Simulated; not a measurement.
# 1T-TiSTe bilayer (AA) in a perpendicular field, part 3 of 4

What dipole does a perpendicular field induce in the 1T-TiSTe bilayer (AA)? A positive field points along +c.

Plane-wave DFT, r2SCAN-D4, built-in PAW.

So far. Step 8 (Atoms held, field 0.35 V/Å): The dipole is 0.227 e·Å, 0.251 e·Å from its value without field.

### 9. Response, atoms held

This step: plane-wave DFT, r2SCAN-D4, built-in PAW; response to a field along the normal, atoms held.

The dipoles give the slope, and the difference of two potentials shows where the field is screened.

This step gave:

```yaml
equivalent_conductor_thickness_p_eps_0ae: 11.58 Å
distance_between_the_outer_atoms: 9.464 Å
```

Table of dipole of the cell by applied field:

| applied field (V/Å) | dipole of the cell (e·Å) |
| --- | --- |
| -0.200 | -0.167 |
| -0.100 | -0.0956 |
| 0.000 | -0.0240 |
| 0.100 | 0.0476 |
| 0.200 | 0.119 |
| 0.350 | 0.227 |

Local field over the applied field, running mean. From the potentials at -0.1 and 0.1 V/Å; running mean over 2.5 Å. Table of local field over applied field by z:

z (Å), local field over applied field and a bar:
```
      4.5      0.998 ##############################
      5.0      0.993 ##############################
      5.5      0.980 #############################
      6.0      0.945 ############################
      6.5      0.867 ##########################
      7.0      0.735 ######################
      7.5      0.569 #################
      8.0      0.395 ############
      8.5      0.231 #######
      9.0      0.106 ###
      9.5      0.045 #
     10.0      0.023 #
     10.5      0.017 
     11.0      0.019 
     11.5      0.025 #
     12.0      0.025 #
     12.5      0.025 #
     13.0      0.026 #
     13.5      0.026 #
     14.0      0.024 #
     14.5      0.017 
     15.0      0.008 
     15.5      0.006 
     16.0      0.012 
     16.5      0.014 
     17.0      0.021 
     17.5      0.042 #
     18.0      0.089 ###
     18.5      0.191 ######
     19.0      0.350 ##########
     19.5      0.531 ################
     20.0      0.706 #####################
     20.5      0.854 ##########################
     21.0      0.943 ############################
     21.5      0.981 #############################
     22.0      0.994 ##############################
     22.5      0.998 ##############################
     23.0      1.000 ##############################
```

Electrons, planar mean, per unit field. Induced electron density against z:

| z (Å) | induced electron density (e/Å³ per V/Å) |
| --- | --- |
| 4.5 | 8.9e-6 |
| 5.0 | 2.9e-5 |
| 5.5 | 9.0e-5 |
| 6.0 | 2.7e-4 |
| 6.5 | 7.3e-4 |
| 7.0 | 0.00171 |
| 7.5 | 0.00304 |
| 8.0 | 0.00298 |
| 8.5 | 0.00104 |
| 9.0 | 8.4e-4 |
| 9.5 | 6.3e-4 |
| 10.0 | -3.1e-4 |
| 10.5 | -6.1e-4 |
| 11.0 | 1.4e-4 |
| 11.5 | 2.7e-4 |
| 12.0 | 1.2e-4 |
| 12.5 | -1.4e-4 |
| 13.0 | -2.1e-4 |
| 13.5 | -2.9e-5 |
| 14.0 | 1.9e-4 |
| 14.5 | 2.2e-4 |
| 15.0 | 7.1e-5 |
| 15.5 | 3.1e-5 |
| 16.0 | -6.2e-5 |
| 16.5 | -4.5e-4 |
| 17.0 | 9.6e-5 |
| 17.5 | 3.8e-4 |
| 18.0 | -7.5e-4 |
| 18.5 | -8.0e-4 |
| 19.0 | -0.00276 |
| 19.5 | -0.00357 |
| 20.0 | -0.00203 |
| 20.5 | -7.9e-4 |
| 21.0 | -2.5e-4 |
| 21.5 | -7.5e-5 |
| 22.0 | -2.1e-5 |
| 22.5 | -5.7e-6 |
| 23.0 | -1.6e-6 |

By hand: between -0.1 and 0.1 V/Å the dipole changes by 0.1433 e·Å, a slope of 0.7163 e·Å²/V. A perfect conductor of thickness t has p = ε₀AEt, so t = 180.95 × 0.7163 / 11.189 = 11.58 Å (e/ε₀ = 180.95 V·Å, A in Å²).

The induced dipole is that of a conductor 11.58 Å thick.

### 10. Field on, atoms free, field 0.1 V/Å

This step: plane-wave DFT, r2SCAN-D4, built-in PAW.

Now the atoms may follow the field. A weak field makes forces of meV/Å to tens of meV/Å, so the force tolerance is set well below the usual one.

input.yaml

```yaml
crystal:
  lattice:
    - [3.5944201055, 0.0, 0.0]
    - [-1.7972100527, 3.1128591232, 0.0]
    - [0.0, 0.0, 27.4642983587]
  atoms:
    - { symbol: Te, position: [0.6666666667, 0.3333333333, 0.3276981586] }
    - { symbol: Ti, position: [0.0, 0.0, 0.395664604] }
    - { symbol: S, position: [0.3333333333, 0.6666666667, 0.4398120636] }
    - { symbol: Te, position: [0.6666666667, 0.3333333333, 0.560356508] }
    - { symbol: Ti, position: [0.0, 0.0, 0.6284617177] }
    - { symbol: S, position: [0.3333333333, 0.6666666667, 0.6723018414] }
kpoints:
  mp_grid: { grid: [12, 12, 1] }
hamiltonian:
  xc: r2scan
  dispersion: d4
scf:
  occupations: { method: fermi_dirac, width: 0.05 }
  convergence: { dr2_threshold: 1.0e-10 }
efield:
  axis: 3
  dipole_correction: true
  ramp_position: 0.9545
  ramp_width: 0.079
  amplitude: 0.1
relax:
  f_tol: 0.001
  max_steps: 60
output:
  write_potential: true
  write_density: true
  volumetric_format: npy
```

On the command line:

```bash
dft run input.yaml --threads 4 --pin off --max-ram 12288MiB --backend cpu --events-out ev --progress --plain --runs-dir out
```

Numbers of over 12 decimals in the logs are rounded to 6 here.

Output:

```text
[...]
Crystal: 6 atoms, lattice volume = 307.296 Å³
Basis set: ecut = 500 eV, 7913 PW (Γ), exchange–correlation on 108×108×864 points (64 copies of the dense FFT grid, shifted against one another)
Bands: 41, of which v1, the nominal top of the filled ones, is band 34 counted from 1 (33 counted from 0)
Symmetry: 6 space group operations
[...]
k-points: 19 of 144 (time reversal used)
[...]
SCF iter   1: F=—  HF=-20817.931082 eV  |F-HF|=—  |Δ(HF+E_count)|=         —  Δρ=1.44e-2  dr2=6.46e0  dr2_τ=5.85e-2  ethr=1.77e-3  p=-0.080 e·Å  D=-4.72e-2 V/Å  ΔV_dip=1.30 eV  dr2_dipole=3.15e0  V_vac-E_F(+/−)=6.67/2.91 eV  ⟨swp⟩=7.9  Hψ=3444  notcnv=0
[...]
SCF iter  14: F=-20817.672321 eV  HF=-20817.672321 eV  |F-HF|=1.96e-10  |Δ(HF+E_count)|=  1.93e-10  Δρ=5.52e-8  dr2=2.17e-11  dr2_τ=4.90e-13  ethr=1.00e-12  p=0.047 e·Å  D=2.80e-2 V/Å  ΔV_dip=-0.77 eV  dr2_dipole=6.47e-13  V_vac-E_F(+/−)=5.79/4.09 eV  ⟨swp⟩=6.8  Hψ=3449  notcnv=0
SCF 1 converged in 14 iterations: F = -20817.672321 eV  dr2 = 2.17e-11
[...]
relax step   1: F+E_penalty+E_count = -20817.67232146 eV  Δ(F+E_penalty+E_count) = +0.000e0 eV  max|allowed force component| = 2.013e-2 eV/Å  Δτ_max = 0.0000 Å  (14 SCF iters, accepted)
[...]
SCF iter  10: F=-20817.672335 eV  HF=-20817.672335 eV  |F-HF|=2.73e-10  |Δ(HF+E_count)|=  1.13e-10  Δρ=5.27e-8  dr2=4.42e-11  dr2_τ=4.60e-13  ethr=1.00e-12  p=0.048 e·Å  D=2.81e-2 V/Å  ΔV_dip=-0.77 eV  dr2_dipole=9.31e-12  V_vac-E_F(+/−)=5.79/4.09 eV  ⟨swp⟩=7.8  Hψ=3997  notcnv=0
SCF 2 converged in 10 iterations: F = -20817.672335 eV  dr2 = 4.42e-11
relax step   2: F+E_penalty+E_count = -20817.67233518 eV  Δ(F+E_penalty+E_count) = -1.371e-5 eV  max|allowed force component| = 7.736e-3 eV/Å  Δτ_max = 0.0060 Å  (10 SCF iters, accepted)
SCF iter   1: F=—  HF=-20817.671573 eV  |F-HF|=—  |Δ(HF+E_count)|=         —  Δρ=2.08e-4  dr2=6.15e-5  dr2_τ=1.23e-3  ethr=1.03e-6  p=0.048 e·Å  D=2.81e-2 V/Å  ΔV_dip=-0.77 eV  dr2_dipole=6.11e-7  V_vac-E_F(+/−)=5.79/4.09 eV  ⟨swp⟩=2.8  Hψ=2069  notcnv=0
[...]
SCF iter  10: F=-20817.672345 eV  HF=-20817.672345 eV  |F-HF|=2.55e-11  |Δ(HF+E_count)|=  1.35e-10  Δρ=2.49e-8  dr2=1.27e-11  dr2_τ=2.18e-13  ethr=1.00e-12  p=0.048 e·Å  D=2.82e-2 V/Å  ΔV_dip=-0.77 eV  dr2_dipole=3.64e-12  V_vac-E_F(+/−)=5.79/4.09 eV  ⟨swp⟩=6.9  Hψ=3704  notcnv=0
SCF 3 converged in 10 iterations: F = -20817.672345 eV  dr2 = 1.27e-11
relax step   3: F+E_penalty+E_count = -20817.67234475 eV  Δ(F+E_penalty+E_count) = -9.571e-6 eV  max|allowed force component| = 1.445e-3 eV/Å  Δτ_max = 0.0035 Å  (10 SCF iters, accepted)
SCF iter   1: F=—  HF=-20817.672344 eV  |F-HF|=—  |Δ(HF+E_count)|=         —  Δρ=8.91e-6  dr2=3.01e-7  dr2_τ=1.75e-6  ethr=1.20e-9  p=0.048 e·Å  D=2.82e-2 V/Å  ΔV_dip=-0.77 eV  dr2_dipole=3.01e-8  V_vac-E_F(+/−)=5.78/4.09 eV  ⟨swp⟩=2.2  Hψ=1732  notcnv=0
[...]
SCF iter   7: F=-20817.672345 eV  HF=-20817.672345 eV  |F-HF|=1.86e-10  |Δ(HF+E_count)|=  3.27e-11  Δρ=4.02e-8  dr2=1.51e-11  dr2_τ=3.53e-13  ethr=1.00e-12  p=0.048 e·Å  D=2.82e-2 V/Å  ΔV_dip=-0.77 eV  dr2_dipole=6.19e-12  V_vac-E_F(+/−)=5.79/4.09 eV  ⟨swp⟩=7.5  Hψ=3679  notcnv=0
SCF 4 converged in 7 iterations: F = -20817.672345 eV  dr2 = 1.51e-11
relax step   4: F+E_penalty+E_count = -20817.67234488 eV  Δ(F+E_penalty+E_count) = -1.309e-7 eV  max|allowed force component| = 3.529e-4 eV/Å  Δτ_max = 0.0002 Å  (7 SCF iters, accepted)
[...]
the band table was solved once a step of the walk had ended and its energy, with any forces and stress, was formed, with the checks that follow a solve (3360 applications of the Hamiltonian). They found nothing against the state; the energy, forces and stress were not computed again (output.eigenvalues in the input reference)
[...]
SCF iter   2: F=-20817.672345 eV  HF=-20817.672345 eV  |F-HF|=4.00e-11  |Δ(HF+E_count)|=  1.49e-10  Δρ=6.02e-8  dr2=5.94e-11  dr2_τ=6.38e-13  ethr=1.00e-12  p=0.048 e·Å  D=2.82e-2 V/Å  ΔV_dip=-0.77 eV  dr2_dipole=1.60e-11  V_vac-E_F(+/−)=5.79/4.09 eV  ⟨swp⟩=6.9  Hψ=3517  notcnv=0
SCF 5 converged in 2 iterations: F = -20817.672345 eV  dr2 = 5.94e-11
[...]
SCF converged after 2 iterations
Free energy (F): -20817.672345 eV
[...]
Internal energy: -20817.658850 eV  (E = F + TS)
E sigma→0 (E₀):  -20817.665598 eV
Entropy (-TS):   -0.013494 eV (-2.249 meV/atom)
Fermi energy:    1.546862 eV
Dipole field:    D = 0.028153 V/Å  (p = 0.047809 e·Å, saw-weighted, corrected)
Work function:   not extracted (applied field tilts the vacuum); planar V_es + V_field profile in the machine report
[...]
--- Forces (eV/Å), atoms counted from 1 ---
  atom   1  Te     0.00000000     0.00000000    -0.00030885
  atom   2  Ti     0.00000000    -0.00000000     0.00035121
  atom   3  S      0.00000000    -0.00000000    -0.00004141
  atom   4  Te    -0.00000000    -0.00000000    -0.00012411
  atom   5  Ti     0.00000000     0.00000000     0.00032987
  atom   6  S      0.00000000    -0.00000000    -0.00023509
  max |Σ_I F_I| component: 2.84e-5 eV/Å
--- Band table (eV; the first three rows and the last of 19) ---
  k-point 0: bands = [... 30 lower, 1.7030, 1.7030, 1.7323, 1.7323, 2.2610, 2.2610, 2.3573, 2.3573, ... 3 higher]
  k-point 1: bands = [... 30 lower, 1.1922, 1.2587, 1.4214, 1.4718, 2.0770, 2.1278, 2.5035, 2.5786, ... 3 higher]
  k-point 2: bands = [... 30 lower, 0.1350, 0.2773, 1.0195, 1.0824, 1.9483, 1.9920, 2.7613, 2.8298, ... 3 higher]
  k-point 18: bands = [... 30 lower, -1.4942, -1.1352, -1.0429, -0.9500, 2.4042, 2.4592, 2.4596, 2.5003, ... 3 higher]
--- Relaxed structure (4 steps of the walk, 4 accepted, 0 SCFs on fresh bases) ---
  F+E_penalty+E_count = -20817.67234488 eV   max|allowed force component| = 3.529e-4 eV/Å
  atoms:
    - { symbol: Te, position: [0.666667, 0.333333, 0.327794] }
    - { symbol: Ti, position: [0, 0, 0.395740] }
    - { symbol: S, position: [0.333333, 0.666667, 0.439897] }
    - { symbol: Te, position: [0.666667, 0.333333, 0.560279] }
    - { symbol: Ti, position: [0, 0, 0.628410] }
    - { symbol: S, position: [0.333333, 0.666667, 0.672175] }
```

Wall time 45 s (4 threads of Intel Xeon Platinum 8375C at 2.90GHz (Ice Lake), shared host); peak memory 1.4 GiB; 2.9 min of CPU time.

Hardly anything moved in the relaxation; the energy changed by under 0.2 meV an atom.

Numbers from this step:

```
energy at zero smearing : -20817.6656 eV
dipole along the normal : 0.04781 e·Å
```

The relaxation took 4 steps and lowered the energy by 2.3e-5 eV; the largest force on the free atoms ends at 3.5e-4 eV/Å.

The dipole is 0.0478 e·Å, 0.0718 e·Å from its value without field.

### 11. Field on, atoms free, field -0.1 V/Å

The opposite sign, again from the field-free geometry; the difference of the two cancels what relaxes without a field.

input.yaml: that of step 10 with these lines changed.

```diff
@@ -25,3 +25,3 @@
   ramp_width: 0.079
-  amplitude: 0.1
+  amplitude: -0.1
 relax:
```

Output:

```text
[...]
Crystal: 6 atoms, lattice volume = 307.296 Å³
Basis set: ecut = 500 eV, 7913 PW (Γ), exchange–correlation on 108×108×864 points (64 copies of the dense FFT grid, shifted against one another)
Bands: 41, of which v1, the nominal top of the filled ones, is band 34 counted from 1 (33 counted from 0)
Symmetry: 6 space group operations
[...]
F+E_penalty+E_count = -20817.67715503 eV   max|allowed force component| = 1.268e-5 eV/Å
  atoms:
    - { symbol: Te, position: [0.666667, 0.333333, 0.327792] }
    - { symbol: Ti, position: [0, 0, 0.395780] }
    - { symbol: S, position: [0.333333, 0.666667, 0.439916] }
    - { symbol: Te, position: [0.666667, 0.333333, 0.560247] }
    - { symbol: Ti, position: [0, 0, 0.628320] }
    - { symbol: S, position: [0.333333, 0.666667, 0.672240] }
[key lines of the parts left out:]
SCF converged after 3 iterations
Free energy (F): -20817.677155 eV
Fermi energy:    1.543463 eV
Dipole field:    D = -0.056500 V/Å  (p = -0.095950 e·Å, saw-weighted, corrected)
```

Wall time 52 s (4 threads); peak memory 1.4 GiB.

Hardly anything moved in the relaxation; the energy changed by under 0.2 meV an atom.

Numbers from this step:

```
energy at zero smearing : -20817.6703 eV
dipole along the normal : -0.09595 e·Å
```

The relaxation took 5 steps and lowered the energy by 2.9e-5 eV; the largest force on the free atoms ends at 1.3e-5 eV/Å.

The dipole is -0.0959 e·Å, -0.0720 e·Å from its value without field.

### 12. Response, atoms relaxed

This step: plane-wave DFT, r2SCAN-D4, built-in PAW; response to a field along the normal, atoms relaxed.

The same analysis on the two relaxed runs holds the ionic part too; their mesh is coarser, so small differences from the held value can come from that.

This step gave:

```
equivalent conductor thickness p/(ε₀AE) : 11.62 Å
distance between the outer atoms        : 9.460 Å
```

The dipole of the cell by applied field:

| applied field (V/Å) | dipole of the cell (e·Å) |
| --- | --- |
| -0.1000 | -0.0959 |
| 0.1000 | 0.0478 |

Local field over the applied field, running mean. From the potentials at -0.1 and 0.1 V/Å; running mean over 2.5 Å. Local field over applied field against z:

| z (Å) | local field over applied field |
| --- | --- |
| 4.5 | 0.998 |
| 5.0 | 0.993 |
| 5.5 | 0.980 |
| 6.0 | 0.945 |
| 6.5 | 0.868 |
| 7.0 | 0.735 |
| 7.5 | 0.567 |
| 8.0 | 0.393 |
| 8.5 | 0.217 |
| 9.0 | 0.0753 |
| 9.5 | 0.0369 |
| 10.0 | 0.0389 |
| 10.5 | 0.0380 |
| 11.0 | 0.0474 |
| 11.5 | 0.0751 |
| 12.0 | 0.0428 |
| 12.5 | 0.0204 |
| 13.0 | 0.0260 |
| 13.5 | 0.0212 |
| 14.0 | -0.00210 |
| 14.5 | 0.0356 |
| 15.0 | 0.0234 |
| 15.5 | 0.0445 |
| 16.0 | -0.00336 |
| 16.5 | -0.0845 |
| 17.0 | -0.0726 |
| 17.5 | 0.0119 |
| 18.0 | 0.0499 |
| 18.5 | 0.187 |
| 19.0 | 0.437 |
| 19.5 | 0.581 |
| 20.0 | 0.695 |
| 20.5 | 0.820 |
| 21.0 | 0.937 |
| 21.5 | 0.980 |
| 22.0 | 0.994 |
| 22.5 | 0.998 |
| 23.0 | 1.000 |

Electrons, planar mean, per unit field. The induced electron density by z:

z (Å), induced electron density (e/Å³ per V/Å) and a bar from the least value:
```
      4.5     0.0000 #############
      5.0     0.0000 #############
      5.5     0.0001 #############
      6.0     0.0003 #############
      6.5     0.0007 ##############
      7.0     0.0017 ###############
      7.5     0.0030 ################
      8.0     0.0029 ################
      8.5     0.0006 ##############
      9.0     0.0010 ##############
      9.5     0.0016 ###############
     10.0     0.0016 ###############
     10.5     0.0077 #####################
     11.0    -0.0026 ###########
     11.5    -0.0048 #########
     12.0    -0.0006 #############
     12.5    -0.0010 ############
     13.0    -0.0011 ############
     13.5    -0.0004 #############
     14.0    -0.0005 #############
     14.5    -0.0016 ############
     15.0    -0.0093 ####
     15.5     0.0039 #################
     16.0     0.0040 #################
     16.5    -0.0066 #######
     17.0    -0.0136 
     17.5     0.0173 ##############################
     18.0     0.0102 #######################
     18.5     0.0001 #############
     19.0    -0.0054 ########
     19.5    -0.0056 ########
     20.0    -0.0025 ###########
     20.5    -0.0009 ############
     21.0    -0.0003 #############
     21.5    -0.0001 #############
     22.0     0.0000 #############
     22.5     0.0000 #############
     23.0     0.0000 #############
```

The induced dipole is that of a conductor 11.62 Å thick.

(Part 3 of 4 ends here.)

[Logs are printed without paths, hosts, clocks, repeated set-up lines and the standing remarks that a program may print on its own settings, such as how far it seeks lower states.]

[Hosts, paths, dates, database ids (printed as entryN), source tags and the programs' standing remarks are cut or masked in the printed files.]

[Maps of the electrostatic potential energy from the program leave out the sawtooth potential of an applied field or a dipole correction, so their vacuum need not be flat; planar profiles and work functions include it.]
